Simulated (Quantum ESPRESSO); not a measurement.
# 1T-SnI2, 1 layer, stepped through biaxial strain, part 2 of 7

Wanted: a table for 1T-SnI2, 1 layer against biaxial strain, and what can be fitted to it.

Quantum ESPRESSO 7.5; plane-wave DFT, PBE, GBRV ultrasoft pseudopotentials.

So far. Step 2 (Variable-cell relaxation of the reference):  The last row is no step: it is a fresh SCF in the final cell with a new plane-wave basis, +14 meV from the row before, a sign that the cell is biased by the basis (Pulay stress).

## Step 3: Relaxation with pw.x, -4 %

m0.relax.in reads:

```
&control
  prefix = 'm0.relax'
  outdir = './out'
  pseudo_dir = './pseudo'
  nstep = 40
  forc_conv_thr = 0.0003
  calculation = 'relax'
  tstress = .true.
/
&system
  ibrav = 0
  nat = 3
  ntyp = 2
  ecutwfc = 50
  ecutrho = 250
  occupations = 'smearing'
  smearing = 'fd'
  degauss = 0.002
/
&electrons
  conv_thr = 1e-09
  mixing_beta = 0.4
  electron_maxstep = 120
  mixing_mode = 'plain'
/
&ions
/
ATOMIC_SPECIES
  I   126.9045  i_pbe_v1.uspp.F.UPF
  Sn  118.7100  sn_pbe_v1.4.uspp.F.UPF
CELL_PARAMETERS angstrom
  4.32686041248000 0.00000000000000 0.00000000000000
  -2.16343020672000 3.74717103552000 0.00000000000000
  0.00000000000000 0.00000000000000 16.78885438200000
ATOMIC_POSITIONS crystal
  I   0.666666666700 0.333333333300 0.387904190000
  Sn  0.000000000000 0.000000000000 0.500000000000
  I   0.333333333300 0.666666666700 0.612095810000
K_POINTS automatic
  6 6 1 0 0 0
```

Run with:

```
$ OMP_NUM_THREADS=1 mpirun -n 4 pw.x -nk 2 -in m0.relax.in > m0.relax.out
```

Log:

```text
[banner, memory and clock lines left out]
Program PWSCF v.7.5 starts
[citation notice left out]

[...]
Message from routine setup:
[...]
bravais-lattice index     =            0
     lattice parameter (alat)  =       8.1766  a.u.
     unit-cell volume          =    1836.9362 (a.u.)^3
     number of atoms/cell      =            3
     number of atomic types    =            2
     number of electrons       =        28.00
     number of Kohn-Sham states=           18
     kinetic-energy cutoff     =      50.0000  Ry
     charge density cutoff     =     250.0000  Ry
     scf convergence threshold =      1.0E-09
     mixing beta               =       0.4000
     number of iterations used =            8  plain     mixing
     energy convergence thresh.=      1.0E-04
     force convergence thresh. =      3.0E-04
     Exchange-correlation=  SLA  PW   PBX  PBC
                           (   1   4   3   4   0   0   0)
     nstep                     =           40

[...]
PseudoPot. # 1 for I  read from file:
     ./pseudo/i_pbe_v1.uspp.F.UPF
     Pseudo is Ultrasoft + core correction, Zval =  7.0
     Generated by new atomic code, or converted to UPF format
     Using radial grid of  893 points,  6 beta functions with:
                l(1) =   0
                l(2) =   0
                l(3) =   1
                l(4) =   1
                l(5) =   2
                l(6) =   2
     Q(r) pseudized with  8 coefficients,  rinner =    1.500   1.500   1.500
                                                       1.500   1.500

     PseudoPot. # 2 for Sn read from file:
     ./pseudo/sn_pbe_v1.4.uspp.F.UPF
     Pseudo is Ultrasoft + core correction, Zval = 14.0
     Generated by new atomic code, or converted to UPF format
     Using radial grid of  891 points,  6 beta functions with:
                l(1) =   0
                l(2) =   0
                l(3) =   1
                l(4) =   1
                l(5) =   2
                l(6) =   2
     Q(r) pseudized with  8 coefficients,  rinner =    1.350   1.350   1.350
                                                       1.350   1.350

     atomic species   valence    mass     pseudopotential
     I                 7.00   126.90450     I ( 1.00)
     Sn               14.00   118.71000     Sn( 1.00)

     12 Sym. Ops., with inversion, found

[...]
number of k points=     7  Fermi-Dirac smearing, width (Ry)=  0.0020
[...]
Dense  grid:   122781 G-vectors     FFT dimensions: (  45,  45, 160)

     Smooth grid:    87935 G-vectors     FFT dimensions: (  40,  40, 144)

     Check: negative core charge=   -0.000002

     Initial potential from superposition of free atoms

     starting charge      26.9997, renormalised to      28.0000

     negative rho (up, down):  1.658E-04 0.000E+00
     Starting wfcs are   17 randomized atomic wfcs +    1 random wfcs

     per-process dynamical memory:    50.7 Mb

     Self-consistent Calculation

     iteration #  1     ecut=    50.00 Ry     beta= 0.40
     Davidson diagonalization with overlap
     ethr =  1.00E-02,  avg # of iterations =  5.3

     Threshold (ethr) on eigenvalues was too large:
     Diagonalizing with lowered threshold

     Davidson diagonalization with overlap
     ethr =  9.47E-04,  avg # of iterations =  1.6

     negative rho (up, down):  1.672E-04 0.000E+00

     total energy              =    -290.62109610 Ry
     estimated scf accuracy    <       0.29760652 Ry

     iteration #  2     ecut=    50.00 Ry     beta= 0.40
[...]
negative rho (up, down):  1.751E-04 0.000E+00

[...]
total energy              =    -290.64754923 Ry
     estimated scf accuracy    <       0.02414337 Ry

     iteration #  3     ecut=    50.00 Ry     beta= 0.40
[...]
negative rho (up, down):  1.804E-04 0.000E+00

[...]
total energy              =    -290.65522039 Ry
     estimated scf accuracy    <       0.00236372 Ry

     iteration #  4     ecut=    50.00 Ry     beta= 0.40
[...]
negative rho (up, down):  1.851E-04 0.000E+00

[...]
total energy              =    -290.65554153 Ry
     estimated scf accuracy    <       0.00034144 Ry

     iteration #  5     ecut=    50.00 Ry     beta= 0.40
[...]
negative rho (up, down):  1.876E-04 0.000E+00

[...]
total energy              =    -290.65557096 Ry
     estimated scf accuracy    <       0.00001665 Ry

     iteration #  6     ecut=    50.00 Ry     beta= 0.40
[...]
negative rho (up, down):  1.892E-04 0.000E+00

[...]
total energy              =    -290.65558201 Ry
     estimated scf accuracy    <       0.00000603 Ry

     iteration #  7     ecut=    50.00 Ry     beta= 0.40
[...]
negative rho (up, down):  1.902E-04 0.000E+00

[...]
total energy              =    -290.65558393 Ry
     estimated scf accuracy    <       0.00000035 Ry

     iteration #  8     ecut=    50.00 Ry     beta= 0.40
[...]
negative rho (up, down):  1.909E-04 0.000E+00

[...]
total energy              =    -290.65558387 Ry
     estimated scf accuracy    <       0.00000019 Ry

     iteration #  9     ecut=    50.00 Ry     beta= 0.40
[...]
negative rho (up, down):  1.914E-04 0.000E+00

[...]
total energy              =    -290.65558393 Ry
     estimated scf accuracy    <       0.00000006 Ry

     iteration # 10     ecut=    50.00 Ry     beta= 0.40
[...]
negative rho (up, down):  1.921E-04 0.000E+00

[...]
End of self-consistent calculation

          k = 0.0000 0.0000 0.0000 ( 10997 PWs)   bands (ev):

   -22.2090 -22.2090 -22.1991 -22.1972 -22.1972 -13.9490 -13.4539  -7.4636
    -3.2940  -2.5826  -2.5826  -2.3909  -2.3909  -1.5898   0.8677   1.7019
     1.7019   3.5638

          k = 0.0000 0.1925 0.0000 ( 10942 PWs)   bands (ev):

   -22.2109 -22.2062 -22.1989 -22.1972 -22.1969 -13.8171 -13.3721  -7.5009
    -3.6595  -3.3001  -3.0227  -2.9607  -2.3848  -1.2227   1.3029   1.9295
     1.9542   3.9272

[...]
the Fermi energy is    -0.3768 ev

!    total energy              =    -290.65558395 Ry
     estimated scf accuracy    <          4.7E-10 Ry
     smearing contrib. (-TS)   =      -0.00000000 Ry
     internal energy E=F+TS    =    -290.65558395 Ry

     The total energy is F=E-TS. E is the sum of the following terms:
     one-electron contribution =    -517.61636974 Ry
     hartree contribution      =     267.02273353 Ry
     xc contribution           =    -139.78397121 Ry
     ewald contribution        =      99.72202347 Ry

     convergence has been achieved in  10 iterations

     negative rho (up, down):  1.921E-04 0.000E+00

     Forces acting on atoms (cartesian axes, Ry/au):

     atom    1 type  1   force =     0.00000000   -0.00000000   -0.01512564
     atom    2 type  2   force =     0.00000000    0.00000000    0.00000000
     atom    3 type  1   force =    -0.00000000   -0.00000000    0.01512564

     Total force =     0.021391     Total SCF correction =     0.000017

     Computing stress (Cartesian axis) and pressure

     negative rho (up, down):  1.921E-04 0.000E+00
          total   stress  (Ry/bohr**3)                   (kbar)     P=        9.46
   0.00007526   0.00000000   0.00000000           11.07        0.00        0.00
   0.00000000   0.00007526   0.00000000            0.00       11.07        0.00
   0.00000000   0.00000000   0.00004235            0.00        0.00        6.23

     BFGS Geometry Optimization
     Energy error            =      4.6E-04 Ry
     Gradient error          =      1.5E-02 Ry/Bohr

     number of scf cycles    =   1
     number of bfgs steps    =   0

     energy             new  =    -290.6555839487 Ry

     new trust radius        =       0.0151256386 bohr
     new conv_thr            =       0.0000000010 Ry

ATOMIC_POSITIONS (crystal)
I                0.6666666667        0.3333333333        0.3874274366
Sn               0.0000000000        0.0000000000        0.5000000000
I                0.3333333333        0.6666666667        0.6125725634

[...]
NEW-OLD atomic charge density approx. for the potential

     Check: negative core charge=   -0.000002

     negative rho (up, down):  1.921E-04 0.000E+00

     per-process dynamical memory:    57.4 Mb

[...]
!    total energy              =    -290.65602115 Ry
[...]
Total force =     0.019487     Total SCF correction =     0.000004
[...]
number of bfgs steps    =   1
[...]
energy             new  =    -290.6560211546 Ry
[...]
WARNING: bfgs curvature condition failed, Theta= 0.878
     new trust radius        =       0.0166382024 bohr
[...]
!    total energy              =    -290.65645527 Ry
[...]
Total force =     0.017411     Total SCF correction =     0.000001
[...]
number of bfgs steps    =   2
[...]
energy             new  =    -290.6564552724 Ry
[...]
new trust radius        =       0.0249573036 bohr
[...]
!    total energy              =    -290.65701544 Ry
[...]
Total force =     0.014337     Total SCF correction =     0.000011
[...]
number of bfgs steps    =   3
[...]
energy             new  =    -290.6570154363 Ry
[...]
new trust radius        =       0.0374359554 bohr
[...]
!    total energy              =    -290.65765476 Ry
[...]
Total force =     0.009836     Total SCF correction =     0.000003
[...]
number of bfgs steps    =   4
[...]
energy             new  =    -290.6576547623 Ry
[...]
new trust radius        =       0.0561539331 bohr
[...]
!    total energy              =    -290.65817493 Ry
[...]
Total force =     0.003303     Total SCF correction =     0.000011
[...]
number of bfgs steps    =   5
[...]
energy             new  =    -290.6581749283 Ry
[...]
new trust radius        =       0.0283864132 bohr
[...]
Self-consistent Calculation

     iteration #  1     ecut=    50.00 Ry     beta= 0.40
     Davidson diagonalization with overlap
     ethr =  1.00E-06,  avg # of iterations =  5.3

     negative rho (up, down):  1.872E-04 0.000E+00

     total energy              =    -290.65822606 Ry
     estimated scf accuracy    <       0.00003884 Ry

[...]
iteration #  7     ecut=    50.00 Ry     beta= 0.40
[...]
negative rho (up, down):  1.865E-04 0.000E+00

[...]
End of self-consistent calculation

          k = 0.0000 0.0000 0.0000 ( 10997 PWs)   bands (ev):

   -22.3417 -22.3417 -22.3278 -22.3261 -22.3261 -13.7931 -13.3944  -7.5897
    -3.3904  -2.4425  -2.4425  -2.2728  -2.2728  -1.6535   0.9423   1.6871
     1.6871   3.5783

          k = 0.0000 0.1925 0.0000 ( 10942 PWs)   bands (ev):

   -22.3424 -22.3386 -22.3281 -22.3262 -22.3261 -13.6700 -13.3139  -7.5884
    -3.4950  -3.3607  -2.9449  -2.7838  -2.2985  -1.3329   1.2670   1.8504
     1.8723   3.9364

[...]
the Fermi energy is    -0.2801 ev

!    total energy              =    -290.65824291 Ry
     estimated scf accuracy    <          2.6E-11 Ry
     smearing contrib. (-TS)   =       0.00000000 Ry
     internal energy E=F+TS    =    -290.65824291 Ry

     The total energy is F=E-TS. E is the sum of the following terms:
     one-electron contribution =    -503.39796793 Ry
     hartree contribution      =     259.86442120 Ry
     xc contribution           =    -139.72701557 Ry
     ewald contribution        =      92.60231938 Ry

     convergence has been achieved in   7 iterations

     negative rho (up, down):  1.865E-04 0.000E+00

     Forces acting on atoms (cartesian axes, Ry/au):

     atom    1 type  1   force =    -0.00000000   -0.00000000   -0.00006358
     atom    2 type  2   force =     0.00000000   -0.00000000    0.00000000
     atom    3 type  1   force =     0.00000000   -0.00000000    0.00006358

     Total force =     0.000090     Total SCF correction =     0.000002

     Computing stress (Cartesian axis) and pressure

     negative rho (up, down):  1.865E-04 0.000E+00
          total   stress  (Ry/bohr**3)                   (kbar)     P=        3.04
   0.00003870   0.00000000   0.00000000            5.69        0.00        0.00
   0.00000000   0.00003870   0.00000000            0.00        5.69        0.00
   0.00000000   0.00000000  -0.00001550            0.00        0.00       -2.28

     Energy error            =      6.8E-05 Ry
     Gradient error          =      6.4E-05 Ry/Bohr

     bfgs converged in   7 scf cycles and   6 bfgs steps
     (criteria: energy <  1.0E-04 Ry, force <  3.0E-04 Ry/Bohr)

     End of BFGS Geometry Optimization

     Final energy             =    -290.6582429148 Ry

     File ./out/m0.relax.bfgs deleted, as requested
Begin final coordinates

ATOMIC_POSITIONS (crystal)
I                0.6666666667        0.3333333333        0.3822717261
Sn               0.0000000000       -0.0000000000        0.5000000000
I                0.3333333333        0.6666666667        0.6177282739
End final coordinates

[...]
```

The job ended after 92 s (4 MPI ranks of Arm Neoverse V1, shared host; peak memory 0.67 GiB).

The steps of the relaxation:

```
step  energy less that of the first step (eV)  largest force (eV/Å)
   1                                   0.0000                0.3889
   2                                  -0.0059                0.3543
   3                                  -0.0119                0.3165
   4                                  -0.0195                0.2607
   5                                  -0.0282                0.1788
   6                                  -0.0353                0.0600
   7                                  -0.0362                0.0016
```

The atoms that moved most (Å):

```
atom     dx     dy      dz  length
  I1  0.000  0.000  -0.095   0.095
  I3  0.000  0.000   0.095   0.095
```

Final coordinates:

```cif
data_structure
_symmetry_space_group_name_H-M 'P 1'
_symmetry_Int_Tables_number 1
_cell_length_a 4.3269
_cell_length_b 4.3269
_cell_length_c 16.7889
_cell_angle_alpha 90.000
_cell_angle_beta 90.000
_cell_angle_gamma 120.000
_cell_volume 272.21
loop_
_atom_site_label
_atom_site_type_symbol
_atom_site_fract_x
_atom_site_fract_y
_atom_site_fract_z
_atom_site_occupancy
I1 I 0.66667 0.33333 0.38227 1
Sn2 Sn 0.00000 0.00000 0.50000 1
I3 I 0.33333 0.66667 0.61773 1
```

The relaxation lowers the energy by 12 meV an atom.

Numbers from this step:

| Item | Value |
| --- | --- |
| free energy | -3954.6069 eV |
| Fermi energy | -0.2801 eV |

(Continued in part 3 of 7.)

[Logs are printed without paths, hosts, clocks, repeated set-up lines and the standing remarks that a program may print on its own settings, such as how far it seeks lower states.]

[Hosts, paths, dates, database ids (printed as entryN), source tags and the programs' standing remarks are cut or masked in the printed files.]

[Maps of the electrostatic potential energy from the unnamed code leave out the sawtooth potential of an applied field or a dipole correction, so their vacuum need not be flat; planar profiles and work functions include it.]
